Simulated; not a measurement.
# SrS (001) on TaN(001): work function and capacitance, part 2 of 3

How does SrS (001) on TaN(001) act as a gate dielectric or work-function layer?

Plane-wave DFT, LDA, built-in PAW.

So far, work function, upper face (eV): step 2 (the bare metal) 3.60; step 3 (18 atoms, units 1) 2.35.

## (6) Film on the metal, relaxed, 20 atoms, units 2

System of this step: 2 units of SrS (001) on TaN(001). The cell holds 20 atoms: 8 Ta, 8 N, 2 Sr and 2 S. Its edges and angles: a = 4.257 Å, b = 4.257 Å, c = 30.509 Å, α = 90.0°, β = 90.0°, γ = 90.0°. Regions: metal, 16 atoms (8 Ta and 8 N); film, 4 atoms (2 Sr and 2 S). Vacuum lies along c.

The next thickness, treated alike, to see whether the work function has settled and what the added layers screen.

File input.yaml:

```yaml
crystal:
  lattice:
    - [4.25678282, 0.0, 0.0]
    - [0.0, 4.25678282, 0.0]
    - [0.0, 0.0, 30.5091153247]
  atoms:
    - { symbol: Ta, position: [0.0, 0.5, 0.2949938044] }
    - { symbol: Ta, position: [0.5, 0.0, 0.2949938044] }
    - { symbol: "N", position: [0.0, 0.0, 0.2949938044] }
    - { symbol: "N", position: [0.5, 0.5, 0.2949938044] }
    - { symbol: Ta, position: [0.0, 0.0, 0.3672303066] }
    - { symbol: Ta, position: [0.5, 0.5, 0.3672303066] }
    - { symbol: "N", position: [0.0, 0.5, 0.3672303066] }
    - { symbol: "N", position: [0.5, 0.0, 0.3672303066] }
    - { symbol: Ta, position: [0.0, 0.5, 0.4394668088] }
    - { symbol: Ta, position: [0.5, 0.0, 0.4394668088] }
    - { symbol: "N", position: [0.0, 0.0, 0.4394668088] }
    - { symbol: "N", position: [0.5, 0.5, 0.4394668088] }
    - { symbol: Ta, position: [0.0, 0.0, 0.5117033109] }
    - { symbol: Ta, position: [0.5, 0.5, 0.5117033109] }
    - { symbol: "N", position: [0.0, 0.5, 0.5117033109] }
    - { symbol: "N", position: [0.5, 0.0, 0.5117033109] }
    - { symbol: Sr, position: [0.5, 0.5, 0.6063471565] }
    - { symbol: S, position: [0.0, 0.0, 0.6063471565] }
    - { symbol: Sr, position: [0.0, 0.0, 0.7050061956] }
    - { symbol: S, position: [0.5, 0.5, 0.7050061956] }
kpoints:
  mp_grid: { grid: [8, 8, 1] }
hamiltonian:
  xc: lda
scf:
  occupations: { method: fermi_dirac, width: 0.1 }
  convergence: { dr2_threshold: 1.0e-09 }
efield:
  axis: 3
  dipole_correction: true
  ramp_position: 0.97
  ramp_width: 0.06
relax:
  f_tol: 0.01
  max_steps: 90
  constraints: [{ sites: [0, 1, 2, 3, 4, 5, 6, 7] }]
output:
  dos: { projected: true, e_range: [-8, 6] }
  bader: true
  write_potential: true
  write_density: true
  volumetric_format: npy
  elf: true
```

Command:

```
> dft run input.yaml --threads 4 --pin off --max-ram 12288MiB --backend cpu --events-out ev --progress --plain --runs-dir out
```

The job ended after 4.6 min (4 threads of Arm Neoverse V1, shared host; peak memory 2 GiB; 18 min of CPU time).

Relaxation path:

```
step  energy less that of the first step (eV)  largest force component (eV/Å)
   1                                   0.0000                          4.2979
   2                                  -0.7549                          0.7456
   3                                  -0.8777                          0.3052
   4                                  -0.8993                          0.1059
   5                                  -0.9006                          0.0355
   6                                  -0.9010                          0.0093
```

Forces are held to the 8 operations that the run works with; a distortion that breaks them can't arise in this run.

The atoms that moved most (Å):

| atom | dx | dy | dz | length |
| --- | --- | --- | --- | --- |
| N16 | 0.000 | 0.000 | 0.216 | 0.216 |
| N15 | 0.000 | 0.000 | 0.216 | 0.216 |
| Sr17 | 0.000 | 0.000 | 0.153 | 0.153 |
| Ta10 | 0.000 | 0.000 | 0.144 | 0.144 |
| Ta9 | 0.000 | 0.000 | 0.144 | 0.144 |
| Ta14 | 0.000 | 0.000 | -0.129 | 0.129 |
| Sr19 | 0.000 | 0.000 | -0.106 | 0.106 |
| Ta13 | 0.000 | 0.000 | 0.030 | 0.030 |

The relaxed structure:

```xyz
20
Lattice="4.2568 0.0000 0.0000 0.0000 4.2568 0.0000 0.0000 0.0000 30.5091" Properties=species:S:1:pos:R:3
Ta    0.0000    2.1284    9.0000
Ta    2.1284    0.0000    9.0000
N     0.0000    0.0000    9.0000
N     2.1284    2.1284    9.0000
Ta    0.0000    0.0000   11.2039
Ta    2.1284    2.1284   11.2039
N     0.0000    2.1284   11.2039
N     2.1284    0.0000   11.2039
Ta    0.0000    2.1284   13.5522
Ta    2.1284    0.0000   13.5522
N     0.0000    0.0000   13.4337
N     2.1284    2.1284   13.4092
Ta    0.0000    0.0000   15.6416
Ta    2.1284    2.1284   15.4824
N     0.0000    2.1284   15.8272
N     2.1284    0.0000   15.8272
Sr    2.1284    2.1284   18.6522
S     0.0000    0.0000   18.4930
Sr    0.0000    0.0000   21.4031
S     2.1284    2.1284   21.5134
```

Numbers from this step:

* energy at zero smearing: -89102.1847 eV
* work function, upper face: 2.397 eV
* work function, lower face: 4.154 eV
* dipole along the normal: 0.1759 e·Å
* step between the vacuum levels: -1.757 eV

The density of states has structure finer than the step of the table below, so its rows give means over 0.25 eV, whole bins alone (the curve runs from -8 to 2 eV). Peaks (eV: height): -6.740: 18.2, -6.320: 17.1, -3.750: 18.1, -3.470: 19.5, -3.230: 23.5, 1.510: 18.4, 1.930: 22.3.

Table of density of states by energy, zero at the Fermi level; means over each step:

| energy (eV) | density of states (states/eV a cell) |
| --- | --- |
| -7.75 | 6.72 |
| -7.50 | 9.81 |
| -7.25 | 11.8 |
| -7.00 | 15.4 |
| -6.75 | 17.1 |
| -6.50 | 14.6 |
| -6.25 | 15.9 |
| -6.00 | 13.7 |
| -5.75 | 13.4 |
| -5.50 | 12.9 |
| -5.25 | 8.73 |
| -5.00 | 5.23 |
| -4.75 | 2.95 |
| -4.50 | 4.61 |
| -4.25 | 7.03 |
| -4.00 | 4.55 |
| -3.75 | 9.54 |
| -3.50 | 11.4 |
| -3.25 | 13.6 |
| -3.00 | 6.20 |
| -2.75 | 3.70 |
| -2.50 | 4.23 |
| -2.25 | 3.29 |
| -2.00 | 4.13 |
| -1.75 | 3.98 |
| -1.50 | 4.46 |
| -1.25 | 6.43 |
| -1.00 | 5.96 |
| -0.75 | 6.12 |
| -0.50 | 5.91 |
| -0.25 | 6.20 |
| 0.00 | 7.46 |
| 0.25 | 8.63 |
| 0.50 | 9.26 |
| 0.75 | 9.15 |
| 1.00 | 11.1 |
| 1.25 | 11.7 |
| 1.50 | 14.6 |
| 1.75 | 14.6 |

Projected DOS per atom over height of the atomic layer and energy from the Fermi level. Layers: Ta2N2 Ta2N2 Ta2N2 Ta2N2 SrS SrS from below.

Ten even steps from '_' (0.00 states/eV) to '@' (2.96 states/eV), each cell a mean:
```
--::::::__..
::......____
........____
::......____
........____
........____
........____
........____
____________
____________
________....
________**@@
________++==
________==::
__________..
..____..____
--....--____
--....==____
----::--____
::==--::____
..----..____
__..::______
```
Columns: height of the atomic layer (Å) from 9 to 21.5 (not evenly spaced); rows upwards: energy from the Fermi level (eV) from -7.95 to 1.95.

Valence density in the ca plane at fractional y = 0.000, with atoms of Ta and N and S and Sr within 0.2 Å of it. It is the smooth field of the valence electrons, not physical close to the nuclei.

Ten even steps from '0' (0.0 e/Å³) to '9' (4.3 e/Å³), each cell a mean:
```
00000000000000000000267411499941157521389951
00000000000000000000123210146410123210146420
00000000000000000000011100011100011100011100
00000000000000000000146410123210035520012310
00000000000000000001599831257510289961136741
00000000000000000001698941268621299972137851
00000000000000000000389621145310159841124520
00000000000000000000122100011100012210011110
00000000000000000000011100122200011100012210
00000000000000000000145311379720135411269830
00000000000000000000268521598941268621498961
```
Columns run along c (16.0 Å, from fractional 0.03 to 0.56 of the cell), rows up along a (4.3 Å). Atoms in or near the plane, at fractional coordinates: Ta at (0.29, 0.50), N at (0.29, 0.00), Ta at (0.37, 0.00), N at (0.37, 0.50), Ta at (0.44, 0.50), N at (0.44, 0.00), Ta at (0.51, 0.00), N at (0.52, 0.50).

Electrostatic potential energy in the ca plane at fractional y = 0.000, with atoms of Ta and N and S and Sr within 0.2 Å of it. With pseudopotentials it is smooth inside the atoms' cores, unlike the true potential.

Ten even steps from '0' (-67 eV) to '9' (10 eV), each cell a mean:
```
99999999999999999999831487510158841378520147
99999999999999999999987898754578987788754568
99999999999999999999887889887889987788887889
99999999999999999998644578977899854468987789
99999999999999999997410258731488620037872159
99999999999999999997400158720378620026861049
99999999999999999998521368854688741257985479
99999999999999999999866789988899876678988899
99999999999999999999988898866689988889876689
99999999999999999999854688631368864688631258
99999999999999999999720377400047820278510047
```
Columns run along c (16.0 Å, from fractional 0.03 to 0.56 of the cell; values clipped at the 3rd and 97th percentile), rows up along a (4.3 Å). Atoms in or near the plane, at fractional coordinates: Ta at (0.29, 0.50), N at (0.29, 0.00), Ta at (0.37, 0.00), N at (0.37, 0.50), Ta at (0.44, 0.50), N at (0.44, 0.00), Ta at (0.51, 0.00), N at (0.52, 0.50).

ELF in the ca plane at fractional y = 0.000, with atoms of Ta and N and S and Sr within 0.2 Å of it. It is the smooth field of the valence electrons, not physical close to the nuclei.

Ten even steps from '0' (0.01) to '9' (0.86), each cell a mean:
```
00000026875862664752774772574662399526982497
00000124788752366522688752367631279999972279
00011112222222222222222222222332137999861025
00122211467523688852256642368985103576530000
01233213764743875872474662585687200111100000
01233214741654841772471362583387300000000000
01123212677733788862377762488896201344310000
00112211233222455532123322335663115888741001
00001113565432233312455432233321158999962158
00000025898862577742788862487851389878972399
00000026841762641653861672561572499304982495
```
Columns run along c (16.0 Å, from fractional 0.18 to 0.70 of the cell), rows up along a (4.3 Å). Atoms in or near the plane, at fractional coordinates: Ta at (0.29, 0.50), N at (0.29, 0.00), Ta at (0.37, 0.00), N at (0.37, 0.50), Ta at (0.44, 0.50), N at (0.44, 0.00), Ta at (0.51, 0.00), N at (0.52, 0.50), S at (0.61, 0.00), Sr at (0.70, 0.00).

The relaxation took 6 steps and lowered the energy by 0.90 eV; the largest force on the free atoms ends at 0.0093 eV/Å.

The work function is now 2.40 eV, -1.21 eV from the bare metal.

## (7) Atoms held, 20 atoms, units 2, field 0.1 V/Å

File input.yaml:

```yaml
crystal:
  lattice:
    - [4.25678282, 0.0, 0.0]
    - [0.0, 4.25678282, 0.0]
    - [0.0, 0.0, 30.5091153247]
  atoms:
    - { symbol: Ta, position: [0.0, 0.5, 0.2949938044] }
    - { symbol: Ta, position: [0.5, 0.0, 0.2949938044] }
    - { symbol: "N", position: [0.0, 0.0, 0.2949938044] }
    - { symbol: "N", position: [0.5, 0.5, 0.2949938044] }
    - { symbol: Ta, position: [0.0, 0.0, 0.3672303066] }
    - { symbol: Ta, position: [0.5, 0.5, 0.3672303066] }
    - { symbol: "N", position: [0.0, 0.5, 0.3672303066] }
    - { symbol: "N", position: [0.5, 0.0, 0.3672303066] }
    - { symbol: Ta, position: [0.0, 0.5, 0.4442012832] }
    - { symbol: Ta, position: [0.5, 0.0, 0.4442012832] }
    - { symbol: "N", position: [0.0, 0.0, 0.4403187178] }
    - { symbol: "N", position: [0.5, 0.5, 0.4395157626] }
    - { symbol: Ta, position: [0.0, 0.0, 0.5126849399] }
    - { symbol: Ta, position: [0.5, 0.5, 0.5074695243] }
    - { symbol: "N", position: [0.0, 0.5, 0.5187698863] }
    - { symbol: "N", position: [0.5, 0.0, 0.5187698863] }
    - { symbol: Sr, position: [0.5, 0.5, 0.6113632507] }
    - { symbol: S, position: [0.0, 0.0, 0.6061466052] }
    - { symbol: Sr, position: [0.0, 0.0, 0.7015321028] }
    - { symbol: S, position: [0.5, 0.5, 0.7051463422] }
kpoints:
  mp_grid: { grid: [8, 8, 1] }
hamiltonian:
  xc: lda
scf:
  occupations: { method: fermi_dirac, width: 0.1 }
  convergence: { dr2_threshold: 1.0e-10 }
efield:
  axis: 3
  dipole_correction: true
  ramp_position: 0.97
  ramp_width: 0.06
  amplitude: 0.1
output:
  write_potential: true
  write_density: true
  volumetric_format: npy
```

The job ended after 88 s (4 threads; peak memory 1.9 GiB; 5.8 min of CPU time).

The dipole is 0.334 e·Å.

## (8) Single point, 20 atoms, units 2, field -0.1 V/Å

Changes to input.yaml since step 7:

```diff
@@ -38,3 +38,3 @@
   ramp_width: 0.06
-  amplitude: 0.1
+  amplitude: -0.1
 output:
```

Wall time 88 s (4 threads); peak memory 2 GiB; 5.8 min of CPU time.

The dipole is 0.0168 e·Å.

## (9) Film on the metal, relaxed, 22 atoms, units 3

System of this step: 3 units of SrS (001) on TaN(001). The cell holds 22 atoms: 8 Ta, 8 N, 3 Sr and 3 S. Its edges and angles: a = 4.257 Å, b = 4.257 Å, c = 33.519 Å, α = 90.0°, β = 90.0°, γ = 90.0°. Regions: metal, 16 atoms (8 Ta and 8 N); film, 6 atoms (3 Sr and 3 S). Vacuum lies along c.

File input.yaml:

```yaml
crystal:
  lattice:
    - [4.25678282, 0.0, 0.0]
    - [0.0, 4.25678282, 0.0]
    - [0.0, 0.0, 33.5191153247]
  atoms:
    - { symbol: Ta, position: [0.0, 0.5, 0.2685035065] }
    - { symbol: Ta, position: [0.5, 0.0, 0.2685035065] }
    - { symbol: "N", position: [0.0, 0.0, 0.2685035065] }
    - { symbol: "N", position: [0.5, 0.5, 0.2685035065] }
    - { symbol: Ta, position: [0.0, 0.0, 0.3342532065] }
    - { symbol: Ta, position: [0.5, 0.5, 0.3342532065] }
    - { symbol: "N", position: [0.0, 0.5, 0.3342532065] }
    - { symbol: "N", position: [0.5, 0.0, 0.3342532065] }
    - { symbol: Ta, position: [0.0, 0.5, 0.4000029064] }
    - { symbol: Ta, position: [0.5, 0.0, 0.4000029064] }
    - { symbol: "N", position: [0.0, 0.0, 0.4000029064] }
    - { symbol: "N", position: [0.5, 0.5, 0.4000029064] }
    - { symbol: Ta, position: [0.0, 0.0, 0.4657526063] }
    - { symbol: Ta, position: [0.5, 0.5, 0.4657526063] }
    - { symbol: "N", position: [0.0, 0.5, 0.4657526063] }
    - { symbol: "N", position: [0.5, 0.0, 0.4657526063] }
    - { symbol: Sr, position: [0.5, 0.5, 0.5518974813] }
    - { symbol: S, position: [0.0, 0.0, 0.5518974813] }
    - { symbol: Sr, position: [0.0, 0.0, 0.6416969874] }
    - { symbol: S, position: [0.5, 0.5, 0.6416969874] }
    - { symbol: Sr, position: [0.5, 0.5, 0.7314964935] }
    - { symbol: S, position: [0.0, 0.0, 0.7314964935] }
kpoints:
  mp_grid: { grid: [8, 8, 1] }
hamiltonian:
  xc: lda
scf:
  occupations: { method: fermi_dirac, width: 0.1 }
  convergence: { dr2_threshold: 1.0e-09 }
efield:
  axis: 3
  dipole_correction: true
  ramp_position: 0.97
  ramp_width: 0.06
relax:
  f_tol: 0.01
  max_steps: 90
  constraints: [{ sites: [0, 1, 2, 3, 4, 5, 6, 7] }]
output:
  write_potential: true
  write_density: true
  volumetric_format: npy
```

It took 5 min on 4 threads; peak memory 2 GiB; 20 min of CPU time.

Relaxation path:

```csv
step,energy less that of the first step (eV),largest force component (eV/Å)
1,0.0000,4.3013
2,-0.7569,0.7353
3,-0.8821,0.3221
4,-0.9019,0.1235
5,-0.9034,0.0475
6,-0.9042,0.0141
7,-0.9043,0.0096
```

Forces are held to the 8 operations that the run works with; a distortion that breaks them can't arise in this run.

The atoms that moved most (Å):

```
atom     dx     dy      dz  length
 N16  0.000  0.000   0.212   0.212
 N15  0.000  0.000   0.212   0.212
Sr17  0.000  0.000   0.145   0.145
Sr21  0.000  0.000  -0.144   0.144
Ta10  0.000  0.000   0.143   0.143
 Ta9  0.000  0.000   0.143   0.143
Ta14  0.000  0.000  -0.132   0.132
 S22  0.000  0.000  -0.114   0.114
```

The relaxed structure:

```xyz
22
Lattice="4.2568 0.0000 0.0000 0.0000 4.2568 0.0000 0.0000 0.0000 33.5191" Properties=species:S:1:pos:R:3
Ta    0.0000    2.1284    9.0000
Ta    2.1284    0.0000    9.0000
N     0.0000    0.0000    9.0000
N     2.1284    2.1284    9.0000
Ta    0.0000    0.0000   11.2039
Ta    2.1284    2.1284   11.2039
N     0.0000    2.1284   11.2039
N     2.1284    0.0000   11.2039
Ta    0.0000    2.1284   13.5510
Ta    2.1284    0.0000   13.5510
N     0.0000    0.0000   13.4323
N     2.1284    2.1284   13.4079
Ta    0.0000    0.0000   15.6490
Ta    2.1284    2.1284   15.4796
N     0.0000    2.1284   15.8233
N     2.1284    0.0000   15.8233
Sr    2.1284    2.1284   18.6441
S     0.0000    0.0000   18.4772
Sr    0.0000    0.0000   21.4842
S     2.1284    2.1284   21.5085
Sr    2.1284    2.1284   24.3753
S     0.0000    0.0000   24.4054
```

The relaxation took 7 steps and lowered the energy by 0.90 eV; the largest force on the free atoms ends at 0.0096 eV/Å.

The work function is now 2.28 eV, -1.32 eV from the bare metal.

## (10) Atoms held, 22 atoms, units 3, field 0.1 V/Å

File input.yaml:

```yaml
crystal:
  lattice:
    - [4.25678282, 0.0, 0.0]
    - [0.0, 4.25678282, 0.0]
    - [0.0, 0.0, 33.5191153247]
  atoms:
    - { symbol: Ta, position: [0.0, 0.5, 0.2685035065] }
    - { symbol: Ta, position: [0.5, 0.0, 0.2685035065] }
    - { symbol: "N", position: [0.0, 0.0, 0.2685035065] }
    - { symbol: "N", position: [0.5, 0.5, 0.2685035065] }
    - { symbol: Ta, position: [0.0, 0.0, 0.3342532065] }
    - { symbol: Ta, position: [0.5, 0.5, 0.3342532065] }
    - { symbol: "N", position: [0.0, 0.5, 0.3342532065] }
    - { symbol: "N", position: [0.5, 0.0, 0.3342532065] }
    - { symbol: Ta, position: [0.0, 0.5, 0.4042766307] }
    - { symbol: Ta, position: [0.5, 0.0, 0.4042766307] }
    - { symbol: "N", position: [0.0, 0.0, 0.4007353605] }
    - { symbol: "N", position: [0.5, 0.5, 0.4000066998] }
    - { symbol: Ta, position: [0.0, 0.0, 0.466869056] }
    - { symbol: Ta, position: [0.5, 0.5, 0.4618142378] }
    - { symbol: "N", position: [0.0, 0.5, 0.4720667705] }
    - { symbol: "N", position: [0.5, 0.0, 0.4720667705] }
    - { symbol: Sr, position: [0.5, 0.5, 0.5562238924] }
    - { symbol: S, position: [0.0, 0.0, 0.5512444341] }
    - { symbol: Sr, position: [0.0, 0.0, 0.6409538536] }
    - { symbol: S, position: [0.5, 0.5, 0.6416794837] }
    - { symbol: Sr, position: [0.5, 0.5, 0.7272047562] }
    - { symbol: S, position: [0.0, 0.0, 0.7281039894] }
kpoints:
  mp_grid: { grid: [8, 8, 1] }
hamiltonian:
  xc: lda
scf:
  occupations: { method: fermi_dirac, width: 0.1 }
  convergence: { dr2_threshold: 1.0e-10 }
efield:
  axis: 3
  dipole_correction: true
  ramp_position: 0.97
  ramp_width: 0.06
  amplitude: 0.1
output:
  write_potential: true
  write_density: true
  volumetric_format: npy
```

It took 2 min on 4 threads; peak memory 2.2 GiB; 8.1 min of CPU time.

The dipole is 0.372 e·Å.

## (11) Single point, 22 atoms, units 3, field -0.1 V/Å

Changes to input.yaml since step 10:

```diff
@@ -40,3 +40,3 @@
   ramp_width: 0.06
-  amplitude: 0.1
+  amplitude: -0.1
 output:
```

Wall time 2.2 min (4 threads); peak memory 2.2 GiB; 8.8 min of CPU time.

The dipole is 0.00206 e·Å.

(Continued in part 3 of 3.)

[Logs are printed without paths, hosts, clocks, repeated set-up lines and the standing remarks that a program may print on its own settings, such as how far it seeks lower states.]

[Hosts, paths, dates, database ids (printed as entryN), source tags and the programs' standing remarks are cut or masked in the printed files.]

[Maps of the electrostatic potential energy from the program leave out the sawtooth potential of an applied field or a dipole correction, so their vacuum need not be flat; planar profiles and work functions include it.]
